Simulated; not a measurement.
# Simulated STM of Au(111)-c(4x2)-Si surface alloy, part 3 of 3

Wanted: filled- and empty-state images of Au(111)-c(4x2)-Si surface alloy.

Plane-wave DFT, r2SCAN, built-in PAW (the session's first sound run).

So far, work function, upper face (eV): step 2 (relaxation) 5.21; step 3 (band densities for the images) 5.20.

**4. A changed input**

Level of this step: plane-wave DFT, r2SCAN, built-in PAW; Tersoff-Hamann images.

A run with a changed input: it repeats the earlier run that gave the images with kpoints.mp_grid.grid from [10, 12, 1] to [3, 3, 1]; its output block differs too.

input.yaml

```yaml
crystal:
  lattice:
    - [5.7699913345, 0.0, 0.0]
    - [0.0, 4.9969590753, 0.0]
    - [0.0, 0.0, 24.3667672949]
  atoms:
    - { symbol: Au, position: [0.0, 0.0, 0.3488357687] }
    - { symbol: Au, position: [0.25, 0.5, 0.3488357687] }
    - { symbol: Au, position: [0.5, 0.0, 0.3488357687] }
    - { symbol: Au, position: [0.75, 0.5, 0.3488357687] }
    - { symbol: Au, position: [0.0, 0.66666667, 0.4455079727] }
    - { symbol: Au, position: [0.25, 0.16666667, 0.4455079727] }
    - { symbol: Au, position: [0.5, 0.66666667, 0.4455079727] }
    - { symbol: Au, position: [0.75, 0.16666667, 0.4455079727] }
    - { symbol: Au, position: [-0.0006943455, 0.3350461713, 0.5430294259] }
    - { symbol: Au, position: [0.25, 0.8398259483, 0.5430621907] }
    - { symbol: Au, position: [0.5006943455, 0.3350461713, 0.5430294259] }
    - { symbol: Au, position: [0.75, 0.8246278685, 0.5535598125] }
    - { symbol: Au, position: [0.0033760716, 0.0511324421, 0.6481397934] }
    - { symbol: Au, position: [0.25, 0.5597671638, 0.6464815013] }
    - { symbol: Au, position: [0.4966239284, 0.0511324421, 0.6481397934] }
    - { symbol: Si, position: [0.75, 0.4597976791, 0.6323283137] }
kpoints:
  mp_grid: { grid: [3, 3, 1] }
hamiltonian:
  xc: r2scan
scf:
  occupations: { method: fermi_dirac, width: 0.05 }
  convergence: { dr2_threshold: 1.0e-09 }
  n_extra_bands: 31
efield:
  axis: 3
  dipole_correction: true
  ramp_position: 0.97
  ramp_width: 0.06
output:
  band_densities: [{ e_range: [-1.0, 0] }, { e_range: [0, 1.0] }]
  write_potential: true
  write_density: true
  volumetric_format: npy
```

Run with:

```sh
$ dft run input.yaml --threads 4 --pin off --max-ram 12288MiB --backend cpu --events-out ev --progress --plain --runs-dir out
```

Numbers of over 12 decimals in the logs are rounded to 6 here.

Log:

```text
[...]
Crystal: 16 atoms, lattice volume = 702.553 Å³
Basis set: ecut = 500 eV, 17771 PW (Γ), exchange–correlation on 180×160×720 points (64 copies of the dense FFT grid, shifted against one another)
Bands: 176, of which v1, the nominal top of the filled ones, is band 145 counted from 1 (144 counted from 0)
Symmetry: 2 space group operations
[...]
k-points: 4 of 9 (time reversal used)
[...]
SCF iter   1: F=—  HF=-198087.992597 eV  |F-HF|=—  |Δ(HF+E_count)|=         —  Δρ=9.58e-3  dr2=2.43e0  dr2_τ=7.64e-2  ethr=1.77e-3  p=-0.018 e·Å  D=-4.68e-3 V/Å  ΔV_dip=0.11 eV  dr2_dipole=3.74e-1  V_vac-E_F(+/−)=5.10/4.99 eV  ⟨swp⟩=7.5  Hψ=2895  notcnv=0  defer=55
[...]
SCF iter  17: F=-198087.852901 eV  HF=-198087.852901 eV  |F-HF|=8.73e-11  |Δ(HF+E_count)|=  2.91e-10  Δρ=4.89e-8  dr2=8.79e-11  dr2_τ=1.85e-12  ethr=1.00e-12  p=-0.008 e·Å  D=-2.13e-3 V/Å  ΔV_dip=0.05 eV  dr2_dipole=2.22e-13  V_vac-E_F(+/−)=5.33/5.28 eV  ⟨swp⟩=5.0  Hψ=1839  notcnv=0
SCF 1 converged in 17 iterations: F = -198087.852901 eV  dr2 = 8.79e-11
[...]
SCF converged after 17 iterations
[...]
Free energy (F): -198087.852901 eV
[...]
Internal energy: -198087.766068 eV  (E = F + TS)
E sigma→0 (E₀):  -198087.809484 eV
Entropy (-TS):   -0.086832 eV (-5.427 meV/atom)
Fermi energy:    4.397455 eV
Dipole field:    D = -0.002132 V/Å  (p = -0.008279 e·Å, saw-weighted, corrected)
Work function:   Φ+ = 5.3285 eV   Φ− = 5.2765 eV
[...]
--- Band table (eV) ---
  k-point 0: bands = [... 141 lower, 4.0639, 4.2707, 4.4371, 4.5423, 4.8790, 5.0896, 5.5905, 5.8052, ... 27 higher]
  k-point 1: bands = [... 141 lower, 3.5264, 3.8410, 3.9107, 4.4606, 4.5299, 5.1642, 5.5829, 5.6176, ... 27 higher]
  k-point 2: bands = [... 141 lower, 3.6115, 4.3889, 4.8340, 5.2300, 5.6659, 6.1345, 6.4646, 6.5699, ... 27 higher]
  k-point 3: bands = [... 141 lower, 3.0035, 3.2271, 3.7395, 4.0609, 4.3401, 4.4925, 5.3915, 5.7439, ... 27 higher]
--- Band densities, each state counted as filled ---
  window                                       electrons  max residual (eV)  cut levels
  e_range: [-1, 0]                              5.555556             2.0e-6           0
  e_range: [0, 1]                               4.888889             2.6e-5           0
```

It took 44 s on 4 threads of Intel Xeon Platinum 8488C (Sapphire Rapids), shared host; peak memory 3.7 GiB.

| quantity | this run | earlier run | difference |
| --- | --- | --- | --- |
| work function, upper face (eV) | 5.329 | 5.200 | 0.13 |
| work function, lower face (eV) | 5.277 | 5.162 | 0.11 |
| dipole along the normal (e·Å) | -0.008279 | -0.006095 | -0.0022 |
| decay constant at -1 V (Å⁻¹) | 1.303 | 1.296 | 0.0069 |
| corrugation at -1 V, setpoint from 3 Å (Å) | 0.3967 | 0.4070 | -0.010 |
| decay constant at +1 V (Å⁻¹) | 1.232 | 1.207 | 0.025 |
| corrugation at +1 V, setpoint from 3 Å (Å) | 0.5405 | 0.4176 | 0.12 |

What moves beyond 0.01 in its unit (for the dipole 0.5 % and 5e-5 e·Å, for corrugations under 0.1 Å a tenth of their size): dipole along the normal (-0.00218 e·Å), work function, upper face (+0.129 eV), corrugation at +1 V, setpoint from 3 Å (+0.123 Å), work function, lower face (+0.115 eV) and decay constant at +1 V (+0.0249 Å⁻¹), among others.

The change shows in the results, which are not taken further.

**5. Varying the input**

Another changed input: it repeats the earlier run that gave the images with scf.algorithm to direct_min; its output block differs too.

input.yaml, as its differences from that of step 4:

```diff
@@ -23,3 +23,3 @@
 kpoints:
-  mp_grid: { grid: [3, 3, 1] }
+  mp_grid: { grid: [10, 12, 1] }
 hamiltonian:
@@ -30,2 +30,3 @@
   n_extra_bands: 31
+  algorithm: direct_min
 efield:
```

Log:

```text
scf.n_extra_bands = 31 over 145 filled bands (N_el = 289.0): the run solves 176 bands
Engine: dft, x86_64-unknown-linux-gnu
Pseudopotentials: kind: paw
Pseudopotential: Au, paw, valence charge 19, recommended cutoff 500 eV (meta_gga), Au.paw
Pseudopotential: Si, paw, valence charge 4, recommended cutoff 500 eV (meta_gga), Si.paw
Functional definition: r2SCAN
  parameter k0 = 0.174
  parameter k1 = 0.065
  parameter a1 = 4.9479
  exchange = r2scan_x(k0 = k0, k1 = k1, a1 = a1)
  correlation = r2scan_c
Error: memory limit exceeded: the `scf loop` phase needs 12.52 GiB against the run's memory maximum of 12.00 GiB; largest carriers: free-energy minimisation 9.09 GiB, wavefunctions 1.96 GiB, ion tables 0.43 GiB, unmodelled-tail allowance 0.36 GiB, eigensolver slots 0.21 GiB; this run sums exchange and correlation above basis.xc_grid: 1 (its plan line states the level, which a resume's fixed deck keeps): xc box scratc [...]
with nothing else changed it takes a maximum of at least 12.53 GiB, with nothing to spare, and 13.78 GiB leaves up to a tenth: --max-ram 13.78GiB where that set the maximum, else more of the term that did, and with no share typed, where 13.78 GiB is over 0.88 of the host's memory or its container's limit, a share of 0.88 or more that holds the maximum too (--max-ram-frac F), where one does; The budget is ten eleventh [...]
```

The job ended after 0.57 s (4 threads; peak memory 0.31 GiB).

The input was rejected at the start.

The program's message: “Error: memory limit exceeded: the `scf loop` phase needs 12.52 GiB against the run's memory maximum of 12.00 GiB; largest carriers: free-energy minimisation 9.09 GiB, wavefunctions 1.96 GiB, ion table …”

**6. Outcome**

| Quantity | Value |
| --- | --- |
| work function | 5.20 eV |
| filled states, sample bias -0.3 V, setpoint the mean density at 3 Å | corrugation 0.36 Å, highest 1.6 Å off the nearest upper atom (Au) |
| filled states, sample bias -0.3 V, setpoint the mean density at 4.5 Å | corrugation 0.30 Å, highest 1.5 Å off the nearest upper atom (Au) |
| filled states, sample bias -1 V, setpoint the mean density at 3 Å | corrugation 0.41 Å, highest over Au |
| filled states, sample bias -1 V, setpoint the mean density at 4.5 Å | corrugation 0.32 Å, highest 1.5 Å off the nearest upper atom (Au) |
| filled states, sample bias -2 V, setpoint the mean density at 3 Å | corrugation 0.37 Å, highest over Au |
| filled states, sample bias -2 V, setpoint the mean density at 4.5 Å | corrugation 0.28 Å, highest 1.5 Å off the nearest upper atom (Au) |
| empty states, sample bias +0.3 V, setpoint the mean density at 3 Å | corrugation 0.61 Å, highest 1.6 Å off the nearest upper atom (Au) |
| empty states, sample bias +0.3 V, setpoint the mean density at 4.5 Å | corrugation 0.52 Å, highest 1.5 Å off the nearest upper atom (Au) |
| empty states, sample bias +1 V, setpoint the mean density at 3 Å | corrugation 0.42 Å, highest over Au |
| empty states, sample bias +1 V, setpoint the mean density at 4.5 Å | corrugation 0.35 Å, highest 1.5 Å off the nearest upper atom (Au) |
| empty states, sample bias +2 V, setpoint the mean density at 3 Å | corrugation 0.43 Å, highest over Au |
| empty states, sample bias +2 V, setpoint the mean density at 4.5 Å | corrugation 0.29 Å, highest over Au |

What this shows: The bright spots lie over a site between the upper atoms or, by bias and height, over Au in the filled states and over a site between the upper atoms or, by bias and height, over Au in the empty states, with corrugations from 0.28 to 0.61 Å. Between 3 and 5 Å the density falls as exp(−2κz) with κ from 1.13 to 1.32 Å⁻¹, so the current drops by a factor of 9.5 to 14 per ångström. The Tersoff-Hamann model takes an s-wave tip and leaves out forces between tip and sample. The in-plane cell was held at the value typed in, not relaxed. Spin-orbit coupling is left out, which matters for the bands of elements this heavy.

[Logs are printed without paths, hosts, clocks, repeated set-up lines and the standing remarks that a program may print on its own settings, such as how far it seeks lower states.]

[Hosts, paths, dates, database ids (printed as entryN), source tags and the programs' standing remarks are cut or masked in the printed files.]
